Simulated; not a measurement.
# SiTe2 monolayer (1T): optical mode 2 A1g against strain, fitted and tested on a withheld row

System: SiTe2 monolayer (1T), 1 Si and 2 Te in the cell. From the study “SiTe2 monolayer (1T) under biaxial strain in the plane of the sheet”.

Method: DFT PBEsol, scalar-relativistic, plane waves, PAW; PAW set soft_1. Settings shared by all rows: cutoff 420 eV, 15×15×1 k-mesh. These are harmonic frequencies at zero temperature: anharmonic shifts, linewidths and thermal expansion are left out. Spin-orbit coupling is left out, which can matter for the heavy elements here. The starting cell was built on a prototype and not taken from a measurement. The PAW files were made for PBE; the program adapts parts of them to the functional of the run, but their partial waves stay those of PBE, an approximation that was not tested in this session. Only the zone centre was solved, so an instability at another wavevector cannot show here.

Optical modes are counted from below at rest and tracked from member to member by their patterns, and modes that stay within 0.3 cm⁻¹ of each other stand once; labels, where given, are those at rest; the cell is clamped and the atoms are relaxed; all runs use 15×15×1 k points and Methfessel-Paxton smearing of 0.2 eV.

The table, with one value held back:

```csv
strain (%),optical mode 2 A1g (cm⁻¹)
-3,149.56
-2,149.13
-1,148.55
0,147.52
1,146.05
2,?
3,142.22
4,140.03
5,137.99
```

Q: What optical mode 2 A1g should the row at strain = 2 % hold? Fit a suitable law to the other rows.

**Law.** A mode that keeps its pattern shifts smoothly with strain, linearly at first; a cubic holds the slope and its change. In symbols, ω = c0 + c1 x + c2 x² + c3 x³, x in %, with optical mode 2 A1g in cm⁻¹.

**Fit.** Least squares on 8 rows gives c0 = 147.451, c1 = -1.3103, c2 = -0.17665 and c3 = 0.011565.

```
strain (%)  computed      fit  computed − fit
        -3    149.56  149.480           0.080
        -2    149.13  149.272          -0.142
        -1    148.55  148.573          -0.023
         0    147.52  147.451           0.069
         1    146.05  145.976           0.074
         3    142.22  142.243          -0.023
         4    140.03  140.124          -0.094
         5    137.99  137.929           0.061
```

At zero strain the mode shifts by -1.31 cm⁻¹, or -0.889 %, for each percent of strain.

**Prediction.** At strain = 2 % the law predicts 144.216 cm⁻¹. The computed value is 144.26 cm⁻¹, 0.044 above the prediction (under 0.1 % of it). The row lies between fitted rows, so this is an interpolation. The miss is smaller than the rms residual of the fit, 0.079.

Measured cost of this study's runs, whether or not they are used above (PBEsol, SiTe2, 3 atoms, k-mesh 15×15×1, cutoff 420 eV), all on 8 threads of Arm Neoverse V2, shared host:

| run | runs | wall time |
| --- | --- | --- |
| cell relaxation | 2 | 8.5 to 12 s each |
| DFPT phonons | 9 | 41 to 49 s each |
| relaxation of atoms | 8 | 6.8 to 9.6 s each |

[Logs are printed without paths, hosts, clocks, repeated set-up lines and the standing remarks that a program may print on its own settings, such as how far it seeks lower states.]

[Hosts, paths, dates, database ids (printed as entryN), source tags and the programs' standing remarks are cut or masked in the printed files.]
